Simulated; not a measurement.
# linear Cs chain: period, moment and channels by functional, part 4 of 4

Aim: how far do the period, the moment and the conductance of the linear Cs chain depend on the functional, the datasets and spin-orbit coupling, and at what cost?

DFT PBE, plane waves, PAW; relaxation of a chain's period (the session's first sound run).

So far. Step 11 (Relaxing the period, cutoff 680.285 eV): The cell's length comes to 4.963 Å, +0.0 % against the first run, with no moment. Step 12 (Relaxation of atoms and period): The cell's length comes to 4.961 Å, -0.0 % against the first run, with spin left out.

**14. With spin-orbit coupling (continued)**

Level of this step: DFT PBE, plane waves, fully relativistic PAW; channels of a perfect chain with spin-orbit coupling.

Electronic bands along the path, in eV, zero at the Fermi level:

```csv
point,band 9,band 10,band 11,band 12,band 13,band 14,band 15,band 16
Γ,-0.50,-0.50,1.51,1.51,1.63,1.63,2.50,2.50
halfway,0.00,0.00,1.93,1.93,2.02,2.02,2.19,2.19
Z,1.12,1.12,1.35,1.35,1.89,1.89,1.91,1.91
```

The electronic bands as a text plot (rows in eV, shown from -0.5 to 2.1 only):

```
    2.1 |                            **************
    1.9 |                       ********        *****************
    1.8 |                   *******                ***       ****
    1.7 |           *********                         **
    1.6 |**************                                 ***
    1.5 |********                                          **
    1.4 |                                                    ****
    1.3 |
    1.2 |
    1.1 |                                                     ***
    1.0 |                                                  ***
    0.9 |                                                **
    0.8 |                                             ***
    0.6 |                                          ***
    0.5 |                                         *
    0.4 |                                      ***
    0.3 |                                   ***
    0.2 |                                ***
    0.1 |                             ***
    0.0 |                          ***
   -0.1 |                      ****
   -0.2 |                  ****
   -0.3 |             *****
   -0.4 |*************
         Γ                                                      Z
```

At the computed energy nearest the Fermi level there are 2 spinor channels, and the thermal average gives 1.000 G₀.

**15. The same system on other settings: basis.ecutwfc = "450 eV" and basis.ecutrho_ratio = 8**

This step: DFT PBE, plane waves, PAW; channels and complex bands of a perfect chain; changed: basis.ecutwfc = "450 eV", basis.ecutrho_ratio = 8.

The atoms of the run on the perfect lead (PBE) are kept and the input is varied, to see whether the result depends on it. The ELF is not written this time.

input.yaml

```yaml
crystal:
  lattice:
    - [7.5, 0.0, 0.0]
    - [0.0, 7.5, 0.0]
    - [0.0, 0.0, 4.9610534131]
  atoms:
    - { symbol: Cs, position: [0.5, 0.5, 0.0] }
kpoints:
  mp_grid: { grid: [1, 1, 17] }
  band_path: { path: ["Γ", Z], npoints: 60 }
scf:
  occupations: { method: fermi_dirac, width: 0.05 }
hamiltonian:
  xc: pbe
output:
  transmission:
    e_range: [-2, 2]
    de: 0.035
    kmesh: [1, 1]
    reduced_basis: true
    leads: [[0, 0]]
  dos: { projected: true, e_range: [-6, 4] }
  write_potential: true
  write_density: true
  volumetric_format: npy
basis:
  ecutwfc: "450 eV"
  ecutrho_ratio: 8
```

On the command line:

```sh
dft run input.yaml --threads 4 --pin off --max-ram 8192MiB --backend cpu --events-out ev --progress --plain --runs-dir out
```

Numbers of over 12 decimals in the logs are rounded to 6 here.

Output:

```text
[...]
Crystal: 1 atoms, lattice volume = 279.059 Å³
Basis set: ecut = 450 eV, 6061 PW (Γ)
Bands: 9, of which v1, the nominal top of the filled ones, is band 5 counted from 1 (4 counted from 0)
Symmetry: 16 space group operations
[...]
k-points: 9 of 17
[...]
SCF iter   1: F=—  HF=-5670.766068 eV  |F-HF|=—  |Δ(HF+E_count)|=         —  Δρ=1.33e-3  dr2=4.06e-2  ethr=1.77e-3  ⟨swp⟩=6.2  Hψ=686  notcnv=0
[...]
SCF iter   6: F=-5670.771117 eV  HF=-5670.771117 eV  |F-HF|=1.86e-8  |Δ(HF+E_count)|=   5.11e-8  Δρ=1.33e-6  dr2=8.27e-9  ethr=1.11e-9  ⟨swp⟩=4.7  Hψ=364  notcnv=0
SCF 1 converged in 6 iterations: F = -5670.771117 eV  dr2 = 8.27e-9
[...]
transmission: 7 of 42 steps passed
transmission: 14 of 42 steps passed
[...]
transmission: 42 of 42 steps passed
SCF converged after 6 iterations
Free energy (F): -5670.771117 eV
[...]
Internal energy: -5670.762235 eV  (E = F + TS)
E sigma→0 (E₀):  -5670.766676 eV
Entropy (-TS):   -0.008882 eV (-8.882 meV/atom)
Fermi energy:    -0.725187 eV
[...]
--- Band table (eV; the first three rows and the last of 9) ---
[...]
--- Transmission ---
  basis      : 517 plane waves across, 7 finite elements along
  points     : 1, standing for a mesh of 1 x 1
[...]
crystal 0  : Cs1, at the sites [0, 0], period 4.9611 Å: whole cells are its period
[...]
filled         : 4.8 meV under the level at which it is neutral
    channels       : 1.000000e0 a spin
[...]
```

Elapsed: 12 s, on 4 threads of Arm Neoverse V2, shared host; peak memory 0.58 GiB; 43 s of CPU time.

This step gave:

```yaml
energy_at_zero_smearing: -5670.7667 eV
```

Table of open channels of the lead, one spin by energy, zero at the Fermi level:

```csv
energy (eV),"open channels of the lead, one spin"
-0.600,0
-0.495,1
-0.390,1
-0.285,1
-0.215,1
-0.110,1
-0.005,1
0.100,1
0.205,1
0.310,1
0.415,1
0.485,1
0.590,1
0.695,1
0.800,1
0.905,1
1.010,1
1.115,1
1.185,0
1.290,0
1.395,1
1.500,1
1.605,2
1.710,3
1.815,3
1.885,3
```

It took 12 s against 12 s for the run it varies, and the conductance is 1.000 G₀ against 1.000 G₀.

The channels at the energy nearest the Fermi level, one spin and conductance of the lead as this run defines it stay within 0.2 % plus 0.001 of the run it varies.

**16. A repeat with changed settings**

This step: DFT PBE, plane waves, PAW; channels and complex bands of a perfect chain; changed: output.transmission.temperature = 400.0, output.transmission.reduced_basis = false.

The atoms of the run on the perfect lead (PBE) are kept and the input is varied, to see whether the result depends on it. The ELF is not written this time.

Changes to input.yaml since step 15:

```diff
@@ -19,4 +19,5 @@
     kmesh: [1, 1]
-    reduced_basis: true
+    reduced_basis: false
     leads: [[0, 0]]
+    temperature: 400.0
   dos: { projected: true, e_range: [-6, 4] }
@@ -25,4 +26 @@
   volumetric_format: npy
-basis:
-  ecutwfc: "450 eV"
-  ecutrho_ratio: 8
```

Output:

```text
[...]
Crystal: 1 atoms, lattice volume = 279.059 Å³
Basis set: ecut = 420 eV, 5465 PW (Γ)
Bands: 9, of which v1, the nominal top of the filled ones, is band 5 counted from 1 (4 counted from 0)
Symmetry: 16 space group operations
[...]
k-points: 9 of 17
[...]
Fermi energy:    -0.725202 eV
[...]
--- Band table (eV; the first three rows and the last of 9) ---
[...]
--- Transmission ---
  basis      : 497 plane waves across, 7 finite elements along
  points     : 1, standing for a mesh of 1 x 1
[...]
crystal 0  : Cs1, at the sites [0, 0], period 4.9611 Å: whole cells are its period
[...]
filled         : 5.5 meV under the level at which it is neutral
    channels       : 1.000000e0 a spin
[...]
[key lines of the parts left out:]
SCF converged after 6 iterations
Free energy (F): -5670.771094 eV
```

Run time: 2 min. Hardware: 4 threads; peak memory 3.2 GiB; 7.9 min of CPU time.

It took 2 min against 12 s for the run it varies, and the conductance is 1.000 G₀ against 1.000 G₀.

The channels at the energy nearest the Fermi level, one spin and conductance of the lead as this run defines it stay within 0.2 % plus 0.001 of the run it varies.

**17. What came out**

| Item | Value |
| --- | --- |
| cell length, PBE | 4.961 Å |
| cell length, r2SCAN | 5.063 Å |
| cell length, PBEsol | 4.883 Å |
| cell length, RPBE | 5.143 Å |
| cell length, PBE, NC files | 4.963 Å |
| cell length, PBE, no spin | 4.961 Å |
| conductance, PBE | 1.000 G₀ |
| conductance, r2SCAN | 1.000 G₀ |
| conductance, PBEsol | 1.000 G₀ |
| conductance, RPBE | 1.000 G₀ |
| conductance, with spin-orbit coupling | 1.000 G₀ |

Under PBE the cell's length is 4.96 Å, no moment survives, and it is a metal with 1 channel a spin next to the Fermi level, 1.000 G₀ at 300 K. The cell's length spans 5.3 % over the functionals, shortest under PBEsol and longest under RPBE. A perfect wire passes every open channel, so the conductance counts half a G₀ for each forward-moving state at the Fermi level, spin by spin. Transport is coherent and elastic here: the atoms are frozen, so scattering by vibrations plays no part. The box is narrow for bonds this long, so the chain feels its sideways images. The lead's cell of one atom keeps the chain straight and evenly spaced; a zigzag or dimerised form may lie lower.

[Logs are printed without paths, hosts, clocks, repeated set-up lines and the standing remarks that a program may print on its own settings, such as how far it seeks lower states.]

[Hosts, paths, dates, database ids (printed as entryN), source tags and the programs' standing remarks are cut or masked in the printed files.]
